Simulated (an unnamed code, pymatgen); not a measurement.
## What cell gives these lines?

The list is the powder pattern of one crystalline phase, taken with Mo Kα (mean) X-rays, λ = 0.71073 Å. Its formula is BiLiCl3.

Simulated with pymatgen: kinematic powder X-ray diffraction, neutral independent atoms without anomalous dispersion, Lorentz-polarisation factor of an unpolarised beam without monochromator; isotropic B of 0.7 Å² (Bi), 1.44 Å² (Cl) and 1.96 Å² (Li). Listed are lines of intensity 0.1 or more between 0° and 50°, the first 28.

```
2θ (°)   d (Å)      I
 7.214  5.6484  100.0
10.209  3.9940   50.6
12.512  3.2611    4.7
14.457  2.8242   36.7
16.175  2.5260   56.5
17.730  2.3059   27.0
20.501  1.9970   26.8
21.759  1.8828   30.4
22.951  1.7862   13.4
24.088  1.7031    3.9
25.176  1.6305    9.3
26.222  1.5666   13.6
27.231  1.5096   16.2
29.151  1.4121    4.2
30.069  1.3699   17.4
30.963  1.3313    8.1
31.833  1.2958    1.9
32.683  1.2630   11.2
33.514  1.2326   11.9
34.326  1.2042    3.8
35.904  1.1530    7.9
36.670  1.1297    5.4
37.423  1.1077    8.3
38.163  1.0870    1.4
39.608  1.0489    9.7
40.314  1.0312    4.2
41.697  0.9985    2.2
42.374  0.9833    4.9
```

**Task.** Index the lines, give the cell and say what the absences tell of the space group.

Take 1/d² = (2 sin θ/λ)² for each line. The values are whole multiples N of one number, 0.031344 Å⁻², so the metric is cubic with N = h² + k² + l².

| 2θ (°) | 1/d² (Å⁻²) | N | hkl | a = d√N (Å) |
| --- | --- | --- | --- | --- |
| 7.214 | 0.03134 | 1 | 100 | 5.6486 |
| 10.209 | 0.06268 | 2 | 110 | 5.6485 |
| 12.512 | 0.09403 | 3 | 111 | 5.6484 |
| 14.457 | 0.12537 | 4 | 200 | 5.6485 |
| 16.175 | 0.15673 | 5 | 210 | 5.6482 |
| 17.730 | 0.18806 | 6 | 211 | 5.6484 |
| 20.501 | 0.25076 | 8 | 220 | 5.6483 |
| 21.759 | 0.28210 | 9 | 221, 300 | 5.6484 |
| 22.951 | 0.31343 | 10 | 310 | 5.6485 |
| 24.088 | 0.34478 | 11 | 311 | 5.6484 |
| 25.176 | 0.37611 | 12 | 222 | 5.6485 |
| 26.222 | 0.40746 | 13 | 320 | 5.6485 |
| 27.231 | 0.43882 | 14 | 321 | 5.6484 |
| 29.151 | 0.50149 | 16 | 400 | 5.6484 |

(The table shows the first 14 lines; the rest index alike.) Cell: a = 5.6484 Å; volume 180.2 Å³.

In the true structure no condition holds for general hkl: the lattice is primitive. The space group sets no further condition on zones or rows. Absences alone leave P23, Pm-3, P432, P-43m and Pm-3m; intensities must choose among them.

In the model, 1 formula unit of BiLiCl3 fills the cell, 36.0 Å³ a site, density 2.97 g/cm³.

The pattern was computed from this structure, BiLiCl3, Pm-3m (no. 221):

| site | atom | x | y | z | occupancy |
| --- | --- | --- | --- | --- | --- |
| 1b | Bi/Li | 1/2 | 1/2 | 1/2 | 0.98/0.02 |
| 3c | Cl | 0 | 1/2 | 1/2 | 1 |
| 1a | Li/Bi | 0 | 0 | 0 | 0.98/0.02 |

The structure is made up (other elements in a known structure type) and was relaxed with DFT (PBE) in that symmetry; it need not be stable. For this simulation it was changed by hand, without relaxation: 0.02 of the Li on site 3 is exchanged with Bi of site 1.

Wall times of the underlying runs (LiBiCl3), all on 4 threads of Arm Neoverse V2, shared host:

| program | run | level | atoms | k-mesh | cutoff | wall time |
| --- | --- | --- | --- | --- | --- | --- |
| pymatgen | X-ray powder pattern | – | – | – | – | 1.2 s |
| unnamed code | cell relaxation | PBE | 5 | 5×5×5 | 420 eV | 4.1 s |

[Logs are printed without paths, hosts, clocks, repeated set-up lines and the standing remarks that a program may print on its own settings, such as how far it seeks lower states.]

[A formula made up here can match a known compound.]
